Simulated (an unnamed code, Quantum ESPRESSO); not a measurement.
## GaSb [001], zinc blende: pulling along c

The c axis is held at a set length while the cell relaxes sideways. How do the lateral strain and the stress follow? The strained cell has c along the load; unstrained it is a = 4.3219 Å, b = 4.3219 Å, c = 6.1121 Å, α = 90.00°, β = 90.00°, γ = 90.00°, with 4 atoms.

Calculated with the unnamed code, PBEsol, PAW files of the set soft_1, cutoff 600 eV, Fermi–Dirac smearing 0.02 eV, k-mesh 7×7×5, no spin polarisation, no spin-orbit coupling.

Relaxed positions at 0 %:

```
atom       x       y       z
  Sb  0.5000  0.0000  0.7500
  Sb  0.0000  0.5000  0.2500
  Ga  0.0000  0.0000  0.0000
  Ga  0.5000  0.5000  0.5000
```

| ε_c (%) | a (Å) | c (Å) | ε_a (%) | σ (GPa, tension positive) |
| --- | --- | --- | --- | --- |
| −3 | 4.3679 | 5.9287 | 1.064 | −1.51 |
| −1 | 4.3381 | 6.0510 | 0.375 | −0.43 |
| 0 | 4.3247 | 6.1121 | 0.065 | 0.12 |
| 1 | 4.3111 | 6.1732 | −0.250 | 0.67 |
| 2 | 4.2983 | 6.2343 | −0.545 | 1.28 |
| 3 | 4.2862 | 6.2955 | −0.827 | 1.90 |

**Question.** Fit both responses and give the free strain and the stress at −2 %, a row left out above.

Least squares with y = y0 + y1 ε + y2 ε² (ε in %) gives ε_a = 0.059 + (−0.3149) ε + (0.0065) ε² and σ = 0.11 + (0.566) ε + (0.009) ε² GPa. The linear terms put the ratio of free to applied strain at −0.315 and the Young modulus at 57 GPa.

At −2 % the free strain comes out as 0.715 %. The run itself gives 0.715 %, so the estimate misses by 0.000 %; the fitted rows themselves lie up to 0.006 % off the law.

The stress comes out as −0.98 GPa. The run itself gives −0.98 GPa, so the estimate misses by 0.00 GPa, a rounding's worth.

Along a cube axis ν = C12/(C11 + C12) and Y = (C11 − C12)(C11 + 2C12)/(C11 + C12), so C11 = Y(1 − ν)/[(1 + ν)(1 − 2ν)] = 80 GPa and C12 = 37 GPa.

The same fit over all rows at other levels or in other programs gives the strain ratio = −0.315 with PBEsol (Quantum ESPRESSO, PseudoDojo) and −0.312 with PBEsol (Quantum ESPRESSO, GBRV).

Measured cost of this study's runs, whether or not they are used above (PBEsol, GaSb), on shared hosts:

| program | run | atoms | k-mesh | cutoff | hardware | runs | wall time |
| --- | --- | --- | --- | --- | --- | --- | --- |
| unnamed code | cell relaxation | 2 | 8×8×8 | 600 eV | 4 threads of Arm Neoverse V1 | 1 | 5.3 s |
| unnamed code | cell relaxation | 4 | 7×7×5 | 600 eV | 4 threads of Arm Neoverse V1 | 4 | 9.8 to 20 s each |
| unnamed code | cell relaxation and bands | 4 | 7×7×5 | 600 eV | 4 threads of Arm Neoverse V1 | 3 | 28 to 31 s each |

[Logs are printed without paths, hosts, clocks, repeated set-up lines and the standing remarks that a program may print on its own settings, such as how far it seeks lower states.]

[This study's Quantum ESPRESSO runs used version 7.5.]
